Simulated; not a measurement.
# Simulated STM of Fe(110)-(2x1)-Ge, longbridge site, part 2 of 3

Aim: Tersoff-Hamann images and vacuum spectra of Fe(110)-(2x1)-Ge, longbridge site.

Plane-wave DFT, LDA, built-in PAW (the session's first sound run).

So far. Step 2 (Relaxing the slab): The work function of the upper face is 4.89 eV.

**3. Band densities for the images**

This step: plane-wave DFT, LDA, built-in PAW; Tersoff-Hamann images.

In the Tersoff-Hamann model the current follows the density of the states between the Fermi level and the bias, at the tip's place. That density is a faint tail, so the mesh is dense, empty bands are added and converged tightly, and narrow windows give the spectrum.

input.yaml

```yaml
crystal:
  lattice:
    - [4.9709858177, 0.0, 0.0]
    - [0.8284976363, 2.3433451873, 0.0]
    - [0.0, 0.0, 25.2201347418]
  atoms:
    - { symbol: Fe, position: [0.0, 0.0, 0.3370322993], spin: 2.5 }
    - { symbol: Fe, position: [0.5, 0.0, 0.3370322993], spin: 2.5 }
    - { symbol: Fe, position: [0.25, 0.5, 0.4174996117], spin: 2.5 }
    - { symbol: Fe, position: [0.75, 0.5, 0.4174996117], spin: 2.5 }
    - { symbol: Fe, position: [0.0, 0.0, 0.4932216426], spin: 2.5 }
    - { symbol: Fe, position: [0.5, 0.0, 0.4913033773], spin: 2.5 }
    - { symbol: Fe, position: [0.2626550586, 0.463421606, 0.5663735753], spin: 2.5 }
    - { symbol: Fe, position: [0.7373449414, 0.536578394, 0.5663735753], spin: 2.5 }
    - { symbol: Ge, position: [0.0, 0.0, 0.6378443828] }
magnetization:
  spin_polarized: true
kpoints:
  mp_grid: { grid: [14, 26, 1] }
hamiltonian:
  xc: lda
scf:
  occupations: { method: fermi_dirac, width: 0.05 }
  convergence: { dr2_threshold: 1.0e-09 }
  n_extra_bands: 20
efield:
  axis: 3
  dipole_correction: true
  ramp_position: 0.97
  ramp_width: 0.06
output:
  band_densities:
    - { e_range: [-0.2, 0] }
    - { e_range: [-0.7, 0] }
    - { e_range: [-1.5, 0] }
    - { e_range: [0, 0.2] }
    - { e_range: [0, 0.7] }
    - { e_range: [0, 1.5] }
    - { e_range: [-2.0, -1.8] }
    - { e_range: [-1.8, -1.6] }
    - { e_range: [-1.6, -1.4] }
    - { e_range: [-1.4, -1.2] }
    - { e_range: [-1.2, -1.0] }
    - { e_range: [-1.0, -0.8] }
    - { e_range: [-0.8, -0.6] }
    - { e_range: [-0.6, -0.4] }
    - { e_range: [-0.4, -0.2] }
    - { e_range: [0.2, 0.4] }
    - { e_range: [0.4, 0.6] }
    - { e_range: [0.6, 0.8] }
    - { e_range: [0.8, 1.0] }
    - { e_range: [1.0, 1.2] }
    - { e_range: [1.2, 1.4] }
    - { e_range: [1.4, 1.6] }
    - { e_range: [1.6, 1.8] }
    - { e_range: [1.8, 2.0] }
  band_residual_tolerance: 0.0001
  dos: { projected: true, e_range: [-5, 4] }
  write_potential: true
  write_density: true
  volumetric_format: npy
```

On the command line:

```sh
dft run input.yaml --threads 4 --pin off --max-ram 6144MiB --backend cpu --events-out ev --progress --plain --runs-dir out
```

Numbers of over 12 decimals in the logs are rounded to 6 here.

What it wrote:

```text
Warning: the band count 91 (scf.n_extra_bands) hosts the net moment |M| = 20.0000 μB (N_el = 142) but caps the reachable moment at 2·n_bands − N_el = 40.0000 μB, below the 98 bands that the automatic rule leaves for it — a moment growing past the seed, or the majority channel's smearing tail, pins there with fewer empty majority states than that count leaves; raise or omit scf.n_extra_bands unless the cap is intended
[...]
Crystal: 9 atoms, lattice volume = 293.783 Å³
Basis set: ecut = 420 eV, 5731 PW (Γ)
Bands: 91, of which v1, the nominal top of the filled ones, is band 71 counted from 1 (70 counted from 0)
Symmetry: 2 space group operations
k-points: 184 of 364
[...]
Starting moments: Σ|m| = 20 μB on 8 of 9 sites
[...]
SCF iter   1: F=—  HF=-39570.105507 eV  |F-HF|=—  |Δ(HF+E_count)|=         —  Δρ=3.70e-2 (↑3.70e-2 ↓3.64e-2)  dr2=2.22e1  dr2_m=1.35e0  M=17.378 μB ∫|m|=17.605 μB  β_m=1.00  ethr=3.10e-3  p=0.000 e·Å  D=1.73e-6 V/Å  ΔV_dip=-0.00 eV  dr2_dipole=1.74e-1  V_vac-E_F(+/−)=7.74/7.74 eV  ⟨swp⟩=9.8  Hψ=171091  notcnv=0  defer=182
[...]
SCF iter  19: F=-39571.271236 eV  HF=-39571.271236 eV  |F-HF|=1.16e-10  |Δ(HF+E_count)|=  1.46e-11  Δρ=6.09e-8 (↑6.09e-8 ↓3.04e-8)  dr2=4.88e-11  dr2_m=1.46e-12  M=18.048 μB ∫|m|=18.654 μB  ethr=1.00e-12  p=0.010 e·Å  D=6.17e-3 V/Å  ΔV_dip=-0.16 eV  dr2_dipole=1.19e-12  V_vac-E_F(+/−)=4.89/5.05 eV  ⟨swp⟩=1.7  Hψ=73192  notcnv=0
SCF 1 converged in 19 iterations: F = -39571.271236 eV  dr2 = 4.88e-11
[...]
WARN: The input density's exchange-correlation potential varies sharply where the density is thin. Do not read a vacuum level from v_tot or v_xc, or from such a field of the output density. On a cell that repeats whose density bears no net charge and no dipole along the vacuum's axis use v_es (v_loc + v_h of the components); under efield.dipole_correction with no amplitude use v_es + v_field, which holds any external [...]
NSCF: frozen V_eff on 174 k-points
efield: sawtooth ramp at fractional position 0.9700 (kept from the solve that this one continues, or follows in the run), width 0.0600; the density the first Hamiltonian is built on has a dipole p = 0.010 e·Å; the dipole correction subtracts the counter field D = 6.17e-3 V/Å, which shifts the + side's vacuum level by -0.16 eV against the − side's; the planar-averaged density in the ramp window peaks in size at 1.5e-5 e/Å³
SCF converged after 19 iterations
an eigenvalue changed by more than its tolerance at an iteration that met the thresholds in force, so the SCF went on 1 time: the last check found none over its tolerance
Magnetization: 18.0483 μB (80.0242 up, 61.9758 down)
Absolute magnetization: 18.6558 μB (∫|ρ↑−ρ↓|, with the PAW one-centre terms)
[...]
Per-site moments (μB) at R_I (Å): [(2.577075, 1.025266), (2.572345, 1.025266), (2.251579, 0.969490), (2.251579, 0.969490), (2.165872, 0.985370), (2.165024, 0.958320), (1.964425, 0.958320), (1.964425, 0.958320), (-0.047961, 0.973669)]
Free energy (F): -39571.271236 eV
[...]
Internal energy: -39571.190394 eV  (E = F + TS)
E sigma→0 (E₀):  -39571.230815 eV
Entropy (-TS):   -0.080842 eV (-8.982 meV/atom)
Fermi energy:    3.239349 eV
Dipole field:    D = 0.006165 V/Å  (p = 0.010009 e·Å, saw-weighted, corrected)
Work function:   Φ+ = 4.8925 eV   Φ− = 5.0480 eV
[...]
--- Band table (eV; the first three rows and the last of 368) ---
  k-point 0 ↑: bands = [... 67 lower, 2.1587, 2.1628, 2.1901, 2.1997, 2.2313, 2.2325, 2.3130, 2.3407, ... 16 higher]
  k-point 1 ↑: bands = [... 67 lower, 2.1235, 2.1706, 2.1790, 2.1915, 2.2238, 2.2611, 2.2840, 2.3069, ... 16 higher]
  k-point 2 ↑: bands = [... 67 lower, 2.0535, 2.0862, 2.1692, 2.1725, 2.1945, 2.2203, 2.2837, 2.2964, ... 16 higher]
  k-point 183 ↓: bands = [... 67 lower, 4.2414, 4.2937, 4.3683, 4.4735, 4.7308, 4.7329, 4.9781, 5.0381, ... 16 higher]
--- Band densities, each state counted as filled ---
  window                                       electrons  max residual (eV)  cut levels
  e_range: [-0.2, 0]                 1.428571 + 0.840659             2.9e-6           0
  e_range: [-0.7, 0]                 4.991758 + 3.906593             3.1e-6           0
  e_range: [-1.5, 0]               16.192308 + 10.818681             3.4e-6           0
  e_range: [0, 0.2]                  0.854396 + 0.818681             5.5e-6           0
  e_range: [0, 0.7]                  1.815934 + 3.714286             4.7e-5           0
  e_range: [0, 1.5]                 3.156593 + 11.936813             4.6e-5           0
  e_range: [-2, -1.8]                1.016484 + 1.046703             2.9e-6           0
  e_range: [-1.8, -1.6]              1.285714 + 1.788462             3.1e-6           0
  e_range: [-1.6, -1.4]              1.785714 + 1.543956             3.1e-6           0
  e_range: [-1.4, -1.2]              2.406593 + 1.964286             3.1e-6           0
  e_range: [-1.2, -1]                3.417582 + 1.565934             3.1e-6           0
  e_range: [-1, -0.8]                3.101648 + 1.815934             3.1e-6           0
  e_range: [-0.8, -0.6]              2.219780 + 1.357143             2.7e-6           0
  e_range: [-0.6, -0.4]              1.417582 + 1.409341             2.9e-6           0
  e_range: [-0.4, -0.2]              1.250000 + 1.038462             3.1e-6           0
  e_range: [0.2, 0.4]                0.370879 + 0.909341             9.6e-6           0
  e_range: [0.4, 0.6]                0.348901 + 1.197802             4.1e-5           0
  e_range: [0.6, 0.8]                0.425824 + 1.590659             4.6e-5           0
  e_range: [0.8, 1]                  0.299451 + 1.741758             4.2e-5           0
  e_range: [1, 1.2]                  0.376374 + 2.049451             2.8e-5           0
  e_range: [1.2, 1.4]                0.326923 + 2.293956             2.2e-5           0
  e_range: [1.4, 1.6]                0.269231 + 2.678571             1.7e-5           0
  e_range: [1.6, 1.8]                0.379121 + 2.689560             1.6e-5           0
  e_range: [1.8, 2]                  0.315934 + 1.763736             1.8e-5           0
```

Run time: 20 min. Hardware: 4 threads of Arm Neoverse V1, shared host; peak memory 4.7 GiB; 79 min of CPU time.

The column dr2 measures how far the density is from self-consistency, as an energy; F and HF (Harris–Foulkes) agree once it is small.

This step gave:

| Property | Result |
| --- | --- |
| energy at zero smearing | -39571.2308 eV |
| total moment | 18.05 μB |
| work function, lower face | 5.048 eV |
| dipole along the normal | 0.01001 e·Å |
| decay constant at -0.2 V | 1.267 Å⁻¹ |
| decay constant at -0.7 V | 1.284 Å⁻¹ |
| decay constant at -1.5 V | 1.313 Å⁻¹ |
| decay constant at +0.2 V | 1.218 Å⁻¹ |
| decay constant at +0.7 V | 1.200 Å⁻¹ |
| decay constant at +1.5 V | 1.149 Å⁻¹ |
| step between the vacuum levels | -0.1555 eV |

Tip height over the top atom over a1 and a2. Constant current at the density 3.828e-05 e/Å^3, sample bias +0.2 V, tip polarisation 0.4 along the up spin.

Ten even steps from '0' (2.39 Å) to '9' (3.25 Å):
```
999876420002467899
999876421002457899
999876421002457899
999876421002457899
999876421002457889
999876421002456889
998876421002456889
998876421002457889
998875421012457889
998875420012467889
998865420012467889
998865420012467899
998875420012467899
999875420012467899
999875420012467899
999875420012467899
999876420002467899
999876420002467899
```
Columns: a1 from 0 to 0.944; rows upwards: a2 from 0 to 0.944.

Tip height over the top atom over a1 and a2. Constant current at the density 9.278e-05 e/Å^3, sample bias -0.7 V.

Ten even steps from '_' (2.45 Å) to '@' (3.25 Å):
```
@@@@@@%%##**==::______::==++##%%@@@@
@@@@@@%%##**==::..____::--++##%%@@@@
@@@@@@%%##**==--..____..--++**%%%%@@
@@@@@@%%##**==--..____..--++**##%%@@
@@@@@@%%##**==--..____::--++**##%%@@
@@@@%%%%##**==--..__..::--++**##%%%%
%%%%%%%%##**==--..__..::--++**##%%%%
%%%%%%####++==--..__..::==++**##%%%%
%%%%%%##**++==::..__..::==++**##%%%%
%%%%%%##**++==::..__..--==++####%%%%
%%%%%%##**++--::..__..--==**##%%%%%%
@@%%%%##**++--::..__..--==**##%%%%@@
@@@@%%##**++--::____..--==**##%%@@@@
@@@@%%##**++--..____..--==**##%%@@@@
@@@@%%%%**++--..____..--==**##%%@@@@
@@@@@@%%##++--::____..::==**##%%@@@@
@@@@@@%%##++==::______::==**##%%@@@@
@@@@@@%%##**==::______::==**##%%@@@@
```
Columns: a1 from 0 to 0.944; rows upwards: a2 from 0 to 0.944.

Tip height over the top atom over a1 and a2. Constant current at the density 1.001e-04 e/Å^3, sample bias -0.7 V, tip polarisation 0.4 along the up spin.

Ten even steps from '_' (2.48 Å) to '@' (3.24 Å):
```
@@@@@@%%##**==::______::==++##%%@@@@
@@@@@@%%##**==::______::--++##%%@@@@
@@@@@@%%##**==::..____..--++**%%%%@@
@@@@@@%%##**==::..____..--++**##%%@@
@@@@@@%%##**==::..____..--++**##%%@@
@@@@%%%%##**==::..____::--++**##%%@@
@@@@%%%%##**==::..____::--++**##%%%%
@@%%%%####++==::..__..::--++**##%%%%
%%%%%%##**++==::..__..::==++**##%%%%
@@%%%%##**++--::..__..::==++####%%%%
@@%%%%##**++--::____..::==**##%%%%@@
@@@@%%##**++--::____..::==**##%%%%@@
@@@@%%##**++--..____..::==**##%%@@@@
@@@@%%##**++--..____..::==**##%%@@@@
@@@@%%%%**++--..____..::==**##%%@@@@
@@@@@@%%##++--::______::==**##%%@@@@
@@@@@@%%##++==::______::==**##%%@@@@
@@@@@@%%##**==::______::==**##%%@@@@
```
Columns: a1 from 0 to 0.944; rows upwards: a2 from 0 to 0.944.

Tip height over the top atom over a1 and a2. Constant current at the density 6.284e-07 e/Å^3, sample bias -0.7 V, tip polarisation 0.4 along the up spin.

Values in Å, 12 rows by 16 columns, each cell a mean:
```
5.11 5.10 5.08 5.04 5.00 4.95 4.90 4.86 4.84 4.86 4.90 4.95 5.00 5.04 5.08 5.10
5.11 5.10 5.08 5.04 5.00 4.95 4.90 4.86 4.84 4.86 4.90 4.95 5.00 5.04 5.08 5.10
5.11 5.10 5.08 5.04 5.00 4.95 4.90 4.86 4.84 4.86 4.90 4.94 5.00 5.04 5.07 5.10
5.10 5.10 5.07 5.04 5.00 4.95 4.90 4.86 4.84 4.86 4.90 4.94 4.99 5.04 5.07 5.09
5.10 5.09 5.07 5.04 4.99 4.95 4.90 4.86 4.85 4.86 4.90 4.95 5.00 5.04 5.07 5.09
5.10 5.09 5.07 5.04 4.99 4.94 4.90 4.86 4.85 4.86 4.90 4.95 5.00 5.04 5.07 5.09
5.10 5.09 5.07 5.03 4.99 4.94 4.89 4.86 4.85 4.86 4.90 4.95 5.00 5.04 5.07 5.09
5.10 5.09 5.07 5.03 4.99 4.94 4.89 4.86 4.85 4.86 4.90 4.95 5.00 5.04 5.08 5.10
5.10 5.09 5.07 5.04 4.99 4.94 4.89 4.86 4.84 4.86 4.90 4.95 5.00 5.05 5.08 5.10
5.11 5.10 5.07 5.04 4.99 4.94 4.89 4.85 4.84 4.86 4.90 4.95 5.00 5.05 5.08 5.10
5.11 5.10 5.08 5.04 4.99 4.94 4.89 4.85 4.84 4.86 4.90 4.95 5.00 5.05 5.08 5.10
5.11 5.10 5.08 5.04 5.00 4.94 4.89 4.86 4.84 4.86 4.90 4.95 5.00 5.05 5.08 5.10
```
Columns: a1 from 0 to 0.944; rows upwards: a2 from 0 to 0.944.

Density over a1 and a2. Constant height 5 Å over the top atom, sample bias -0.2 V, tip polarisation 0.4 along the up spin.

Ten even steps from '0' (1.72 × 1e-7 e/Å³) to '9' (3.44 × 1e-7 e/Å³):
```
998753210001235789
998754210001235789
998754210000235789
998754210000235689
998753210000235689
998753210001235689
998753210001235688
998653210001235688
988653210001235688
988653210001235689
988653210001235789
998653210001235789
998653200001235789
998653200001245789
998753200001245789
998753210001245789
998753210001235789
998753210001235789
```
Columns: a1 from 0 to 0.944; rows upwards: a2 from 0 to 0.944.

Table of local density of states 4 A over the top atom by energy, zero at the Fermi level; values in e/(Å³ eV):

```csv
energy (eV),mean over the cell,over Ge (atom 9),over Fe (atom 7)
-1.90,6.0e-6,9.7e-6,5.8e-6
-1.70,1.0e-5,1.7e-5,9.6e-6
-1.50,7.6e-6,1.3e-5,7.4e-6
-1.30,8.5e-6,1.4e-5,8.3e-6
-1.10,1.1e-5,1.8e-5,1.1e-5
-0.90,9.0e-6,1.5e-5,8.6e-6
-0.70,8.9e-6,1.4e-5,8.6e-6
-0.50,8.1e-6,1.3e-5,7.9e-6
-0.30,9.2e-6,1.4e-5,8.9e-6
-0.10,1.4e-5,2.2e-5,1.3e-5
0.10,1.6e-5,2.6e-5,1.6e-5
0.30,1.7e-5,2.7e-5,1.6e-5
0.50,2.1e-5,3.1e-5,2.0e-5
0.70,2.1e-5,3.2e-5,2.0e-5
0.90,2.4e-5,3.5e-5,2.4e-5
1.10,2.7e-5,4.0e-5,2.6e-5
1.30,2.1e-5,3.1e-5,2.1e-5
1.50,2.5e-5,3.4e-5,2.5e-5
1.70,4.3e-5,5.5e-5,4.3e-5
1.90,5.0e-5,6.7e-5,4.9e-5
```

The spin polarisation of the vacuum states at 4 A by energy, zero at the Fermi level:

| energy (eV) | mean over the cell | over Ge (atom 9) | over Fe (atom 7) |
| --- | --- | --- | --- |
| -1.90 | -0.243 | -0.277 | -0.239 |
| -1.70 | -0.468 | -0.509 | -0.468 |
| -1.50 | -0.201 | -0.197 | -0.210 |
| -1.30 | -0.142 | -0.114 | -0.148 |
| -1.10 | 0.0286 | 0.0680 | 0.0223 |
| -0.90 | 0.0553 | 0.0671 | 0.0471 |
| -0.70 | -0.149 | -0.140 | -0.153 |
| -0.50 | 0.312 | 0.267 | 0.323 |
| -0.30 | 0.383 | 0.308 | 0.401 |
| -0.10 | 0.387 | 0.312 | 0.406 |
| 0.10 | 0.0663 | 0.0393 | 0.0771 |
| 0.30 | -0.254 | -0.320 | -0.248 |
| 0.50 | 0.0116 | -0.0768 | 0.0232 |
| 0.70 | 0.0755 | 0.0539 | 0.0789 |
| 0.90 | -0.0101 | -0.0322 | -0.00388 |
| 1.10 | -0.0515 | -0.113 | -0.0392 |
| 1.30 | 0.199 | 0.226 | 0.195 |
| 1.50 | -0.0845 | -0.0237 | -0.0884 |
| 1.70 | 0.147 | 0.213 | 0.141 |
| 1.90 | -0.127 | -0.0763 | -0.129 |

States from 0 to 1.5 eV. Planar mean of the window's density against height over the top atom:

```csv
height over the top atom (Å),planar mean of the window's density (e/Å³)
1.50,0.00874
1.75,0.00521
2.00,0.00303
2.25,0.00174
2.50,9.9e-4
2.75,5.6e-4
3.00,3.2e-4
3.25,1.8e-4
3.50,1.0e-4
3.75,5.7e-5
4.00,3.2e-5
4.25,1.8e-5
4.50,1.0e-5
4.75,5.7e-6
5.00,3.2e-6
5.25,1.8e-6
5.50,1.0e-6
5.75,5.9e-7
6.00,3.4e-7
6.25,1.9e-7
6.50,1.1e-7
6.75,6.3e-8
7.00,3.6e-8
7.25,2.1e-8
```

Projected DOS per atom over height of the atomic layer and energy from the Fermi level. Layers: Fe2 Fe2 Fe2 Fe2 Ge from below.

Values in states/eV, 22 rows by 5 columns, each cell a mean:
```
0.15 0.19 0.17 0.19 0.40
0.20 0.23 0.23 0.21 0.44
0.26 0.29 0.29 0.29 0.54
0.40 0.39 0.40 0.37 0.54
0.91 1.03 0.92 0.64 0.53
1.74 1.93 1.63 1.09 0.55
1.69 1.61 1.58 1.30 0.47
1.19 0.99 1.23 1.52 0.52
0.96 0.64 0.73 1.15 0.48
1.11 0.90 0.91 1.02 0.50
1.79 1.37 1.29 1.19 0.47
2.34 2.44 2.34 2.20 0.49
3.11 3.03 2.47 2.71 0.48
2.25 1.82 1.85 2.03 0.65
1.37 0.96 1.19 1.63 0.71
1.84 1.26 1.13 1.78 0.64
1.66 1.56 1.57 1.57 0.54
1.51 1.71 1.64 1.51 0.50
0.73 1.12 1.44 1.07 0.42
0.85 0.93 0.85 0.75 0.30
0.45 0.91 1.06 0.74 0.41
0.29 0.61 0.76 0.44 0.23
```
Columns: height of the atomic layer (Å) from 8.5 to 16.1 (not evenly spaced); rows upwards: energy from the Fermi level (eV) from -4.97 to 3.92.

Site moment by atom:

```csv
atom,site moment (μB)
Fe1,2.58
Fe2,2.57
Fe3,2.25
Fe4,2.25
Fe5,2.17
Fe6,2.17
Fe7,1.96
Fe8,1.96
Ge9,-0.05
```

Spin density in the ca plane at fractional y = 0.000, with atoms of Fe and Ge within 0.2 Å of it.

Values in e/Å³, 7 rows by 16 columns, each cell a mean:
```
0.2 1.5 0.1 0.0 0.1 1.3 0.0 0.0 0.0 0.0 0.0 0.0 0.0 0.0 0.0 0.0
0.0 0.0 0.0 0.0 0.0 0.0 0.0 0.0 0.0 0.0 0.0 0.0 0.0 0.0 0.0 0.0
0.1 0.8 0.0 0.0 0.1 0.7 0.0 0.0 0.0 0.0 0.0 0.0 0.0 0.0 0.0 0.0
0.3 3.2 0.1 0.0 0.3 2.6 0.1 0.0 0.0 0.0 0.0 0.0 0.0 0.0 0.0 0.0
0.1 0.3 0.0 0.0 0.0 0.2 0.0 0.0 0.0 0.0 0.0 0.0 0.0 0.0 0.0 0.0
0.0 0.1 0.0 0.0 0.0 0.1 0.0 0.0 0.0 0.0 0.0 0.0 0.0 0.0 0.0 0.0
0.2 2.6 0.1 0.0 0.2 2.2 0.1 0.0 0.0 0.0 0.0 0.0 0.0 0.0 0.0 0.0
```
Columns run along c (16.0 Å, from fractional 0.28 to 0.92 of the cell), rows up along a (5.0 Å). Atoms in or near the plane, at fractional coordinates: Fe at (0.34, 0.00), Fe at (0.34, 0.50), Fe at (0.49, 0.00), Fe at (0.49, 0.50), Ge at (0.64, 0.00).

Band density in the ca plane at fractional y = 0.000, with atoms of Fe and Ge within 0.2 Å of it.

Ten steps, logarithmic in the rise over the least value, from '0' (0.00 Å⁻³) to '9' (0.45 Å⁻³), each cell a mean:
```
12588511100126985211111111332100000000000000
12455311111113553111111112322100000000000000
12333111111111221111111111211000000000000000
12333111111111221111211111110000000000000000
12466311111114553111111110000000000000000000
13589521100136985211111100000000000000000000
13699621000137995211111100000000000000000000
12577421111125774111111110000000000000000000
12344211111112332111111111000000000000000000
12332111111111111111111111111000000000000000
12344211111112332111111112221100000000000000
12477411111125774211111112332100000000000000
13599621000137996211111110332100000000000000
```
Columns run along c (16.0 Å, from fractional 0.28 to 0.92 of the cell), rows up along a (5.0 Å). Atoms in or near the plane, at fractional coordinates: Fe at (0.34, 0.00), Fe at (0.34, 0.50), Fe at (0.49, 0.00), Fe at (0.49, 0.50), Ge at (0.64, 0.00).

Band density in the ca plane at fractional y = 0.000, with atoms of Fe and Ge within 0.2 Å of it.

Ten steps, logarithmic in the rise over the least value, from '0' (0.0 Å⁻³) to '9' (1.6 Å⁻³), each cell a mean:
```
13589521100136985211111111221100000000000000
12456311111113553111111112221000000000000000
12333111111111221111111111110000000000000000
12333211111111221111211100000000000000000000
12466311111114553111111000000000000000000000
13589521000137985211111000000000000000000000
13699621000147996211111000000000000000000000
12577421111125774211111000000000000000000000
12344211111112332111211000000000000000000000
12332111111111221111211111100000000000000000
12344211111112332111111112211000000000000000
12577421111125774211111111221000000000000000
13699621000137996310011110232100000000000000
```
Columns run along c (16.0 Å, from fractional 0.28 to 0.92 of the cell), rows up along a (5.0 Å). Atoms in or near the plane, at fractional coordinates: Fe at (0.34, 0.00), Fe at (0.34, 0.50), Fe at (0.49, 0.00), Fe at (0.49, 0.50), Ge at (0.64, 0.00).

By hand: a state at energy E under a flat barrier decays with κ = 0.512 √(barrier in eV) Å⁻¹. For the window at +0.2 V the mean barrier is 4.89 − (+0.10) = 4.79 eV, so κ = 1.12 Å⁻¹ for states at the zone centre; the fit gives 1.22 Å⁻¹. It is larger, as for states with momentum along the surface, which decay faster.

Over the biases and setpoints the corrugation runs from 0.27 to 0.92 Å.

[end of part 2 of 3]

[Logs are printed without paths, hosts, clocks, repeated set-up lines and the standing remarks that a program may print on its own settings, such as how far it seeks lower states.]

[Hosts, paths, dates, database ids (printed as entryN), source tags and the programs' standing remarks are cut or masked in the printed files.]
